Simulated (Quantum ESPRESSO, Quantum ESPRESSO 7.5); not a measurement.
# 2H-CrSe2, 1 layer: cutoff convergence

Which setting serves for 2H-CrSe2, 1 layer? The runs below step through one kind of setting.

Method: plane-wave DFT, PBE, GBRV ultrasoft pseudopotentials, in Quantum ESPRESSO 7.5.

## Step 1: The structure

The cell holds 3 atoms: 2 Se and 1 Cr. Cell: a = 3.210 Å, b = 3.210 Å, c = 20.269 Å, α = 90.0°, β = 90.0°, γ = 120.0°. It derives from CrSe2. Vacuum lies along c.

This sheet is a model structure: its symmetry is held, and its stability is not tested here.

This run has no spin polarisation, although Cr can carry a moment. A spin-polarised state was not tried and may lie lower.

## Step 2: Ground state: ecutwfc 60 Ry, ecutrho 300 Ry

The first run is the reference of the series.

The input, c0.in:

```
&control
  prefix = 'c0'
  outdir = './out'
  pseudo_dir = './pseudo'
  calculation = 'scf'
  tprnfor = .true.
/
&system
  ibrav = 0
  nat = 3
  ntyp = 2
  ecutwfc = 60
  ecutrho = 300
  occupations = 'smearing'
  smearing = 'fd'
  degauss = 0.004
  assume_isolated = 'esm'
  esm_bc = 'bc1'
/
&electrons
  conv_thr = 1e-07
  mixing_beta = 0.4
  electron_maxstep = 120
  mixing_mode = 'local-TF'
/
ATOMIC_SPECIES
  Se  78.9710  se_pbe_v1.uspp.F.UPF
  Cr  51.9961  cr_pbe_v1.5.uspp.F.UPF
CELL_PARAMETERS angstrom
  3.21000000000000 0.00000000000000 0.00000000000000
  -1.60500000000000 2.77994154614805 0.00000000000000
  0.00000000000000 0.00000000000000 20.26872513374863
ATOMIC_POSITIONS crystal
  Se  0.333333333333 0.666666666667 -0.080634699819
  Cr  0.000000000000 0.000000000000 0.000000000000
  Se  0.333333333333 0.666666666667 0.080634699819
K_POINTS automatic
  12 12 1 0 0 0
```

The run is started by

```sh
> OMP_NUM_THREADS=1 mpirun -n 4 pw.x -nk 4 -in c0.in > c0.out
```

Log:

```text
Program PWSCF v.7.5 starts
[citation notice left out]

     Parallel version (MPI & OpenMP), running on       4 processor cores
     Number of MPI processes:                 4
     Threads/MPI process:                     1

     MPI processes distributed on     1 nodes
[...]
Current dimensions of program PWSCF are:
     Max number of different atomic species (ntypx) = 10
     Max number of k-points (npk) =  40000
     Max angular momentum in pseudopotentials (lmaxx) =  4
     Message from routine setup:
     using ibrav=0 with symmetry is DISCOURAGED, use correct ibrav instead

     K-points division:     npool     =       4
     Subspace diagonalization in iterative solution of the eigenvalue problem:
     a serial algorithm will be used

     G-vector sticks info
     --------------------
     sticks:   dense  smooth     PW     G-vecs:    dense   smooth      PW
     Sum         757     595    187               107143    76335   12385

     Using Slab Decomposition

     bravais-lattice index     =            0
     lattice parameter (alat)  =       6.0660  a.u.
     unit-cell volume          =    1220.5729 (a.u.)^3
     number of atoms/cell      =            3
     number of atomic types    =            2
     number of electrons       =        26.00
     number of Kohn-Sham states=           17
     kinetic-energy cutoff     =      60.0000  Ry
     charge density cutoff     =     300.0000  Ry
     scf convergence threshold =      1.0E-07
     mixing beta               =       0.4000
     number of iterations used =            8  local-TF  mixing
     Exchange-correlation=  SLA  PW   PBX  PBC
                           (   1   4   3   4   0   0   0)

     Effective Screening Medium Method
     =================================
     Boundary Conditions: Vacuum-Slab-Vacuum
     total charge in unit cell        =   0.0000
     grid points for fit at edges     =        4

     celldm(1)=   6.066021  celldm(2)=   0.000000  celldm(3)=   0.000000
     celldm(4)=   0.000000  celldm(5)=   0.000000  celldm(6)=   0.000000

     crystal axes: (cart. coord. in units of alat)
               a(1) = (   1.000000   0.000000   0.000000 )
               a(2) = (  -0.500000   0.866025   0.000000 )
               a(3) = (   0.000000   0.000000   6.314245 )

     reciprocal axes: (cart. coord. in units 2 pi/alat)
               b(1) = (  1.000000  0.577350 -0.000000 )
               b(2) = (  0.000000  1.154701  0.000000 )
               b(3) = (  0.000000 -0.000000  0.158372 )

     PseudoPot. # 1 for Se read from file:
     ./pseudo/se_pbe_v1.uspp.F.UPF
     Pseudo is Ultrasoft + core correction, Zval =  6.0
     Generated by new atomic code, or converted to UPF format
     Using radial grid of  877 points,  6 beta functions with:
                l(1) =   0
                l(2) =   0
                l(3) =   1
                l(4) =   1
                l(5) =   2
                l(6) =   2
     Q(r) pseudized with  8 coefficients,  rinner =    1.300   1.300   1.300
                                                       1.300   1.300

     PseudoPot. # 2 for Cr read from file:
     ./pseudo/cr_pbe_v1.5.uspp.F.UPF
     Pseudo is Ultrasoft + core correction, Zval = 14.0
     Generated by new atomic code, or converted to UPF format
     Using radial grid of  857 points,  6 beta functions with:
                l(1) =   0
                l(2) =   0
                l(3) =   1
                l(4) =   1
                l(5) =   2
                l(6) =   2
     Q(r) pseudized with  8 coefficients,  rinner =    0.950   0.950   0.950
                                                       0.950   0.950

     atomic species   valence    mass     pseudopotential
     Se                6.00    78.97100     Se( 1.00)
     Cr               14.00    51.99610     Cr( 1.00)

     12 Sym. Ops. (no inversion) found

   Cartesian axes

     site n.     atom                  positions (alat units)
         1        Se     tau(   1) = (  -0.0000000   0.5773503  -0.5091472  )
         2        Cr     tau(   2) = (   0.0000000   0.0000000   0.0000000  )
         3        Se     tau(   3) = (  -0.0000000   0.5773503   0.5091472  )

     number of k points=    19  Fermi-Dirac smearing, width (Ry)=  0.0040
                       cart. coord. in units 2pi/alat
        k(    1) = (   0.0000000   0.0000000   0.0000000), wk =   0.0138889
        k(    2) = (   0.0000000   0.0962250   0.0000000), wk =   0.0833333
        k(    3) = (   0.0000000   0.1924501   0.0000000), wk =   0.0833333
        k(    4) = (   0.0000000   0.2886751   0.0000000), wk =   0.0833333
        k(    5) = (   0.0000000   0.3849002   0.0000000), wk =   0.0833333
        k(    6) = (   0.0000000   0.4811252   0.0000000), wk =   0.0833333
        k(    7) = (   0.0000000  -0.5773503   0.0000000), wk =   0.0416667
        k(    8) = (   0.0833333   0.1443376   0.0000000), wk =   0.0833333
        k(    9) = (   0.0833333   0.2405626   0.0000000), wk =   0.1666667
        k(   10) = (   0.0833333   0.3367877   0.0000000), wk =   0.1666667
[...]
k(   19) = (   0.3333333   0.5773503   0.0000000), wk =   0.0277778

     Dense  grid:   107143 G-vectors     FFT dimensions: (  36,  36, 216)

     Smooth grid:    76335 G-vectors     FFT dimensions: (  30,  30, 192)

     Estimated max dynamical RAM per process >     170.87 MB

     Estimated total dynamical RAM >     605.00 MB

     Initial potential from superposition of free atoms

     starting charge      24.9998, renormalised to      26.0000

     negative rho (up, down):  2.059E-03 0.000E+00
     Starting wfcs are   18 randomized atomic wfcs

     total cpu time spent up to now is        2.6 secs

     per-process dynamical memory:    80.8 Mb

     Self-consistent Calculation

     iteration #  1     ecut=    60.00 Ry     beta= 0.40
     Davidson diagonalization with overlap
     ethr =  1.00E-02,  avg # of iterations =  3.5

     negative rho (up, down):  1.723E-03 0.000E+00

     total cpu time spent up to now is        4.5 secs

     total energy              =    -262.66666468 Ry
     estimated scf accuracy    <       0.29155519 Ry

     iteration #  2     ecut=    60.00 Ry     beta= 0.40
[...]
negative rho (up, down):  1.552E-03 0.000E+00

[...]
total energy              =    -262.86329398 Ry
     estimated scf accuracy    <       0.29789757 Ry

     iteration #  3     ecut=    60.00 Ry     beta= 0.40
[...]
negative rho (up, down):  1.316E-03 0.000E+00

[...]
total energy              =    -262.76037206 Ry
     estimated scf accuracy    <       0.25490124 Ry

     iteration #  4     ecut=    60.00 Ry     beta= 0.40
[...]
negative rho (up, down):  1.408E-03 0.000E+00

[...]
total energy              =    -262.76748893 Ry
     estimated scf accuracy    <       0.04507576 Ry

     iteration #  5     ecut=    60.00 Ry     beta= 0.40
[...]
negative rho (up, down):  1.384E-03 0.000E+00

[...]
total energy              =    -262.79465422 Ry
     estimated scf accuracy    <       0.03083217 Ry

     iteration #  6     ecut=    60.00 Ry     beta= 0.40
[...]
negative rho (up, down):  1.394E-03 0.000E+00

[...]
total energy              =    -262.80395113 Ry
     estimated scf accuracy    <       0.02201637 Ry

     iteration #  7     ecut=    60.00 Ry     beta= 0.40
[...]
negative rho (up, down):  1.366E-03 0.000E+00

[...]
total energy              =    -262.80077762 Ry
     estimated scf accuracy    <       0.01415869 Ry

     iteration #  8     ecut=    60.00 Ry     beta= 0.40
[...]
negative rho (up, down):  1.365E-03 0.000E+00

[...]
total energy              =    -262.80069689 Ry
     estimated scf accuracy    <       0.00611939 Ry

     iteration #  9     ecut=    60.00 Ry     beta= 0.40
[...]
negative rho (up, down):  1.527E-03 0.000E+00

[...]
total energy              =    -262.80162444 Ry
     estimated scf accuracy    <       0.00381443 Ry

     iteration # 10     ecut=    60.00 Ry     beta= 0.40
[...]
negative rho (up, down):  7.930E-03 0.000E+00

[...]
total energy              =    -262.80203835 Ry
     estimated scf accuracy    <       0.00122018 Ry

     iteration # 11     ecut=    60.00 Ry     beta= 0.40
[...]
negative rho (up, down):  5.575E-03 0.000E+00

[...]
total energy              =    -262.80209101 Ry
     estimated scf accuracy    <       0.00050159 Ry

     iteration # 12     ecut=    60.00 Ry     beta= 0.40
[...]
negative rho (up, down):  4.023E-03 0.000E+00

[...]
total energy              =    -262.80180100 Ry
     estimated scf accuracy    <       0.00029403 Ry

     iteration # 13     ecut=    60.00 Ry     beta= 0.40
[...]
negative rho (up, down):  2.358E-03 0.000E+00

[...]
total energy              =    -262.80149481 Ry
     estimated scf accuracy    <       0.00010653 Ry

     iteration # 14     ecut=    60.00 Ry     beta= 0.40
[...]
negative rho (up, down):  2.303E-03 0.000E+00

[...]
total energy              =    -262.80150991 Ry
     estimated scf accuracy    <       0.00000626 Ry

     iteration # 15     ecut=    60.00 Ry     beta= 0.40
[...]
negative rho (up, down):  2.051E-03 0.000E+00

[...]
total energy              =    -262.80142865 Ry
     estimated scf accuracy    <       0.00000186 Ry

     iteration # 16     ecut=    60.00 Ry     beta= 0.40
[...]
negative rho (up, down):  2.078E-03 0.000E+00

[...]
total energy              =    -262.80142999 Ry
     estimated scf accuracy    <       0.00000081 Ry

     iteration # 17     ecut=    60.00 Ry     beta= 0.40
[...]
negative rho (up, down):  2.070E-03 0.000E+00

[...]
End of self-consistent calculation

          k = 0.0000 0.0000 0.0000 (  9641 PWs)   bands (ev):

   -76.7524 -48.1404 -48.0473 -48.0473 -19.7113 -18.8300 -10.5597  -7.2802
    -6.5703  -6.5703  -5.9173  -5.9173  -5.4940  -2.4497  -2.4497  -2.3599
    -2.3599

          k = 0.0000 0.0962 0.0000 (  9609 PWs)   bands (ev):

   -76.7519 -48.1395 -48.0521 -48.0484 -19.6119 -18.7488 -10.4507  -7.3266
    -6.8167  -6.5175  -6.0318  -5.9705  -5.5022  -2.8786  -2.8543  -2.5358
    -2.4197

          k = 0.0000 0.1925 0.0000 (  9619 PWs)   bands (ev):

   -76.7507 -48.1371 -48.0653 -48.0516 -19.3236 -18.5135 -10.1408  -7.5388
    -7.5136  -6.3703  -6.3196  -6.2712  -5.5707  -3.6114  -3.4644  -2.9592
    -2.3578

          k = 0.0000 0.2887 0.0000 (  9609 PWs)   bands (ev):

   -76.7490 -48.1338 -48.0832 -48.0559 -18.8804 -18.1537  -9.6969  -8.6005
    -8.0910  -6.6998  -6.6676  -6.1620  -5.7518  -4.0043  -3.4930  -3.4407
    -2.3075

          k = 0.0000 0.3849 0.0000 (  9603 PWs)   bands (ev):

   -76.7474 -48.1305 -48.1011 -48.0603 -18.3555 -17.7329  -9.8330  -9.1208
    -9.0437  -6.9774  -6.8640  -5.9463  -5.9184  -4.0654  -3.8439  -3.1373
    -2.2834

          k = 0.0000 0.4811 0.0000 (  9583 PWs)   bands (ev):

   -76.7461 -48.1281 -48.1141 -48.0634 -17.8901 -17.3677 -10.7049  -9.8508
    -8.7851  -7.1856  -6.8960  -5.9242  -5.7860  -4.0983  -4.0108  -2.7215
    -2.2773

[...]
the Fermi energy is    -4.7649 ev

!    total energy              =    -262.80140940 Ry
     estimated scf accuracy    <       0.00000006 Ry
     smearing contrib. (-TS)   =      -0.00000407 Ry
     internal energy E=F+TS    =    -262.80140533 Ry

     The total energy is F=E-TS. E is the sum of the following terms:
     one-electron contribution =     609.15829874 Ry
     hartree contribution      =    -307.88114273 Ry
     xc contribution           =     -81.80018871 Ry
     ewald contribution        =    -482.27837264 Ry

     convergence has been achieved in  17 iterations

     negative rho (up, down):  2.070E-03 0.000E+00

     Forces acting on atoms (cartesian axes, Ry/au):

     atom    1 type  1   force =     0.00000000    0.00000000    0.03422104
     atom    2 type  2   force =     0.00000000    0.00000000    0.00000000
     atom    3 type  1   force =     0.00000000    0.00000000   -0.03422104

     Total force =     0.048396     Total SCF correction =     0.000204

[...]
=------------------------------------------------------------------------------=
   JOB DONE.
=------------------------------------------------------------------------------=
[...]
```

Run time: 36 s. Hardware: 4 MPI ranks of Intel Xeon Platinum 8488C (Sapphire Rapids), shared host; peak memory 0.8 GiB.

Read from the output:

| Quantity | Value |
| --- | --- |
| free energy | -3575.5953 eV |
| Fermi energy | -4.765 eV |
| valence top, on the run's zero | -5.149 eV |
| conduction bottom, on the run's zero | -4.367 eV |
| gap by band count | 0.7822 eV |
| vacuum line at the lower end of the cell, over the valence top | 5.149 eV |
| vacuum line at the upper end of the cell, over the valence top | 5.149 eV |

Electrostatic potential energy of an electron; zero at the highest filled level of the SCF mesh. The potential energy, planar mean by z:

| z (Å) | potential energy, planar mean (eV) |
| --- | --- |
| -10.0 | 5.15 |
| -9.5 | 5.15 |
| -9.0 | 5.15 |
| -8.5 | 5.15 |
| -8.0 | 5.15 |
| -7.5 | 5.15 |
| -7.0 | 5.15 |
| -6.5 | 5.15 |
| -6.0 | 5.15 |
| -5.5 | 5.15 |
| -5.0 | 5.15 |
| -4.5 | 5.14 |
| -4.0 | 5.10 |
| -3.5 | 4.93 |
| -3.0 | 4.19 |
| -2.5 | 0.837 |
| -2.0 | -11.1 |
| -1.5 | -16.6 |
| -1.0 | -5.77 |
| -0.5 | -7.53 |
| 0.0 | -16.6 |
| 0.5 | -7.53 |
| 1.0 | -5.77 |
| 1.5 | -16.6 |
| 2.0 | -11.1 |
| 2.5 | 0.837 |
| 3.0 | 4.19 |
| 3.5 | 4.93 |
| 4.0 | 5.10 |
| 4.5 | 5.14 |
| 5.0 | 5.15 |
| 5.5 | 5.15 |
| 6.0 | 5.15 |
| 6.5 | 5.15 |
| 7.0 | 5.15 |
| 7.5 | 5.15 |
| 8.0 | 5.15 |
| 8.5 | 5.15 |
| 9.0 | 5.15 |
| 9.5 | 5.15 |
| 10.0 | 5.15 |

The program's own clock; routines nest. Time by routine:

| routine | wall time (s) | calls |
| --- | --- | --- |
| PWSCF | 34.87 | 1 |
| electrons | 31.82 | 1 |
| c_bands | 16.95 | 17 |
| cegterg | 14.35 | 85 |
| h_psi | 11.04 | 527 |
| vloc_psi | 9.23 | 527 |
| fftw | 8.55 | 11039 |
| mix_rho | 5.67 | 17 |
| sum_band | 4.83 | 17 |
| newd | 2.97 | 18 |
| ffts | 2.57 | 1853 |
| init_run | 2.41 | 1 |
| v_of_rho | 1.53 | 18 |
| calbec | 1.24 | 632 |

The vacuum levels are read from the outermost 0.7 Å of the cell on either side.

The run needed 17 iterations to bring the estimated error under 1e-07 Ry; the largest force on any atom, held or free, is 0.88 eV/Å.

Inside the slab this potential holds the local part of the pseudopotentials, which can be repulsive at the nuclei; only its value in the vacuum has a meaning of its own.

## Step 3: SCF with pw.x: ecutwfc 50 Ry, ecutrho 250 Ry

c1.in, as its differences from the input of step 2:

```diff
@@ -1,3 +1,3 @@
 &control
-  prefix = 'c0'
+  prefix = 'c1'
   outdir = './out'
@@ -11,4 +11,4 @@
   ntyp = 2
-  ecutwfc = 60
-  ecutrho = 300
+  ecutwfc = 50
+  ecutrho = 250
   occupations = 'smearing'
```

The run is started by

```sh
> OMP_NUM_THREADS=1 mpirun -n 4 pw.x -nk 4 -in c1.in > c1.out
```

Log:

```text
[banner, memory and clock lines left out]
Program PWSCF v.7.5 starts
[...]
Message from routine setup:
[...]
number of electrons       =        26.00
     number of Kohn-Sham states=           17
     kinetic-energy cutoff     =      50.0000  Ry
     charge density cutoff     =     250.0000  Ry
[...]
number of k points=    19  Fermi-Dirac smearing, width (Ry)=  0.0040
[...]
Dense  grid:    81517 G-vectors     FFT dimensions: (  32,  32, 200)
[...]
negative rho (up, down):  2.131E-03 0.000E+00
     Starting wfcs are   18 randomized atomic wfcs
[...]
negative rho (up, down):  1.987E-03 0.000E+00
[...]
estimated scf accuracy    <       0.29689552 Ry
[...]
negative rho (up, down):  1.970E-03 0.000E+00
[...]
estimated scf accuracy    <       0.29238318 Ry
[...]
negative rho (up, down):  1.831E-03 0.000E+00
[...]
estimated scf accuracy    <       0.25259977 Ry
[...]
negative rho (up, down):  1.920E-03 0.000E+00
[...]
estimated scf accuracy    <       0.04594070 Ry
[...]
negative rho (up, down):  1.890E-03 0.000E+00
[...]
estimated scf accuracy    <       0.05480244 Ry
[...]
negative rho (up, down):  1.899E-03 0.000E+00
[...]
estimated scf accuracy    <       0.03397845 Ry
[...]
negative rho (up, down):  1.880E-03 0.000E+00
[...]
estimated scf accuracy    <       0.02556874 Ry
[...]
negative rho (up, down):  1.903E-03 0.000E+00
[...]
estimated scf accuracy    <       0.01129651 Ry
[...]
negative rho (up, down):  1.929E-03 0.000E+00
[...]
estimated scf accuracy    <       0.00400336 Ry
[...]
negative rho (up, down):  4.716E-03 0.000E+00
[...]
estimated scf accuracy    <       0.00148583 Ry
[...]
negative rho (up, down):  7.301E-03 0.000E+00
[...]
estimated scf accuracy    <       0.00071852 Ry
[...]
negative rho (up, down):  5.804E-03 0.000E+00
[...]
estimated scf accuracy    <       0.00150376 Ry
[...]
negative rho (up, down):  2.381E-03 0.000E+00
[...]
estimated scf accuracy    <       0.00043284 Ry
[...]
negative rho (up, down):  3.083E-03 0.000E+00
[...]
estimated scf accuracy    <       0.00050909 Ry
[...]
negative rho (up, down):  2.561E-03 0.000E+00
[...]
estimated scf accuracy    <       0.00020551 Ry
[...]
negative rho (up, down):  2.169E-03 0.000E+00
[...]
estimated scf accuracy    <       0.00005333 Ry
[...]
negative rho (up, down):  2.165E-03 0.000E+00
[...]
estimated scf accuracy    <       0.00000151 Ry
[...]
negative rho (up, down):  2.135E-03 0.000E+00
[...]
estimated scf accuracy    <       0.00000104 Ry
[...]
negative rho (up, down):  2.144E-03 0.000E+00
[...]
estimated scf accuracy    <       0.00000059 Ry
[...]
negative rho (up, down):  2.148E-03 0.000E+00
[...]
the Fermi energy is    -4.7646 ev
!    total energy              =    -262.80126136 Ry
     estimated scf accuracy    <       0.00000006 Ry
     smearing contrib. (-TS)   =      -0.00000407 Ry
     internal energy E=F+TS    =    -262.80125729 Ry
[...]
one-electron contribution =     609.15103046 Ry
     hartree contribution      =    -307.87356998 Ry
     xc contribution           =     -81.80034513 Ry
     ewald contribution        =    -482.27837264 Ry
     convergence has been achieved in  20 iterations
     negative rho (up, down):  2.148E-03 0.000E+00
[...]
Total force =     0.048221     Total SCF correction =     0.000719
[...]
```

The job ended after 33 s (4 MPI ranks; peak memory 0.62 GiB).

Read from the output:

| Quantity | Value |
| --- | --- |
| free energy | -3575.5933 eV |
| gap by band count | 0.7821 eV |

The program's own clock; routines nest. Time by routine:

| routine | wall time (s) | calls |
| --- | --- | --- |
| PWSCF | 32.35 | 1 |
| electrons | 29.52 | 1 |
| c_bands | 15.49 | 20 |
| cegterg | 13.27 | 100 |
| h_psi | 10.65 | 572 |
| vloc_psi | 9.14 | 572 |
| fftw | 8.94 | 12692 |
| mix_rho | 5.72 | 20 |
| sum_band | 4.61 | 20 |
| ffts | 3.03 | 2310 |
| newd | 2.56 | 21 |
| init_run | 2.25 | 1 |
| v_of_rho | 1.2 | 21 |
| calbec | 1.05 | 692 |

Counted from each run's own zero (the valence top), the vacuum level differs from the first run's by -0 meV.

(Part 1 of 3 ends here.)

[Logs are printed without paths, hosts, clocks, repeated set-up lines and the standing remarks that a program may print on its own settings, such as how far it seeks lower states.]

[Hosts, paths, dates, database ids (printed as entryN), source tags and the programs' standing remarks are cut or masked in the printed files.]

[Maps of the electrostatic potential energy from the unnamed code leave out the sawtooth potential of an applied field or a dipole correction, so their vacuum need not be flat; planar profiles and work functions include it.]
